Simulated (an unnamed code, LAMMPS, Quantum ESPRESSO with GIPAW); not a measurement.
# What 137Ba and 17O NMR sees in a model silicate glass

The model is a silicate glass of 25 atoms, Si5Ba5O15, relaxed by DFT.

```
Si Ba O
1.0
     7.53649   -0.18003   -0.05205
    -0.18003    7.63619   -0.34824
    -0.05205   -0.34824    7.27775
Si Ba O
5 5 15
Cartesian
  3.5030 0.4790 1.9176
  -0.0308 4.4897 3.7727
  4.8810 5.9343 0.1516
  4.1705 2.6106 7.2155
  6.9494 2.1932 5.7638
  1.8839 0.1361 5.7857
  5.4185 6.6697 4.2786
  3.5287 3.3829 3.9076
  1.1732 4.8887 0.4298
  7.4202 0.9359 1.9778
  0.4352 6.0496 3.9259
  3.3952 0.8414 3.4995
  0.9667 3.6564 2.7624
  2.7957 2.6506 6.3961
  1.9476 7.6924 0.8405
  3.8342 5.8884 6.1638
  4.4630 6.8904 1.4933
  0.1546 2.3655 -0.0578
  7.1629 1.0611 4.6285
  0.1108 3.7948 5.3228
  6.4476 6.2215 -0.1109
  4.2601 1.7943 1.1330
  5.9050 4.2374 3.4057
  4.5095 4.3865 0.7171
  5.3058 2.3536 6.0313
```

Atoms are numbered through the whole cell, in this order.

```csv
atom,surroundings,further,mean bond (Å),bridge angle (°)
Ba6,Ba[7],-,2.794,-
Ba7,Ba[7],-,2.807,-
Ba8,Ba[7],-,2.898,-
Ba9,Ba[7],-,2.863,-
Ba10,Ba[7],-,2.893,-
O11,non-bridging Si-O,near 2 Ba,1.635,-
O12,non-bridging Si-O,near 3 Ba,1.626,-
O13,non-bridging Si-O,near 3 Ba,1.646,-
O14,non-bridging Si-O,near 3 Ba,1.601,-
O15,non-bridging Si-O,near 3 Ba,1.613,-
O16,non-bridging Si-O,near 3 Ba,1.638,-
O17,bridging Si-O-Si,near 2 Ba,1.687,128
O18,non-bridging Si-O,near 3 Ba,1.604,-
O19,non-bridging Si-O,near 3 Ba,1.617,-
O20,bridging Si-O-Si,near 1 Ba,1.682,126
O21,non-bridging Si-O,near 3 Ba,1.614,-
O22,bridging Si-O-Si,near 2 Ba,1.689,149
O23,non-bridging Si-O,near 2 Ba,1.633,-
O24,bridging Si-O-Si,near 1 Ba,1.670,132
O25,bridging Si-O-Si,near 1 Ba,1.667,143
```

Estimate the calculated NMR parameters of the sites listed (PBE; shieldings by GIPAW, field gradients by a separate PAW run).

σ_iso holds no macroscopic shape term. C_Q is for 137Ba and 17O.

```csv
atom,σ_iso (ppm),span (ppm),C_Q (MHz),η_Q
Ba6,5019,325,-77.1,0.68
Ba7,4844,543,57.3,0.51
Ba8,5091,428,-74.0,0.49
Ba9,5136,257,44.6,0.78
Ba10,5112,373,-93.0,0.42
O11,61.7,128.0,-2.33,0.24
O12,70.4,93.5,-2.99,0.22
O13,40.9,81.7,-3.01,0.16
O14,65.7,81.1,-2.69,0.37
O15,72.0,43.9,-3.21,0.12
O16,63.2,120.1,-3.15,0.23
O17,156.9,32.5,-4.41,0.57
O18,57.7,125.1,-2.40,0.73
O19,38.8,113.4,-2.59,0.27
O20,143.2,33.0,-4.63,0.67
O21,116.3,95.4,-2.96,0.35
O22,178.0,64.3,-5.94,0.06
O23,29.6,74.2,-2.91,0.37
O24,173.3,62.0,-5.33,0.44
O25,167.0,83.1,-5.31,0.10
```

Non-bridging oxygens have smaller couplings than bridging ones (mean P_Q 2.9 against 5.3 MHz), as their bonds to the modifiers are more ionic. A cell this small, quenched at 100 K/ps, samples local units but gives no reliable shares of them. Strain and the lack of motion tend to raise the couplings of tetrahedral and modifier sites above measured ones. In tests on four oxide crystals this set-up gave field gradients 4 to 9 % above those of a second PAW code at oxygen, and 6 % below at Al in corundum. Spin-orbit coupling is missing, which matters for the heavy atoms and their light neighbours. Semilocal functionals place the empty d states of Ba too low, which deshields neighbouring O and F too much. The k mesh (2×2×2, shifted) is coarse and was not converged for this cell.

Wall times in the study that this comes from, which may hold more runs than are used here (PBE, BaSiO3, 25 atoms, k-mesh 2×2×2), on shared hosts:

| program | run | cutoff | hardware | wall time |
| --- | --- | --- | --- | --- |
| unnamed code | SCF and fields at the nuclei | 420 eV | 4 threads of Arm Neoverse V1 | 13 s |

Each time is that of one step. Some steps read the files of earlier runs, which need not all be listed here.

[Logs are printed without paths, hosts, clocks, repeated set-up lines and the standing remarks that a program may print on its own settings, such as how far it seeks lower states.]

[Hosts, paths, dates, database ids (printed as entryN), source tags and the programs' standing remarks are cut or masked in the printed files.]

[Where a shifted k mesh is named, it is that of the shielding runs; field gradients and relaxations by the unnamed code can have run on the unshifted mesh.]

[This study's Quantum ESPRESSO runs used a patched development version (8.0dev).]
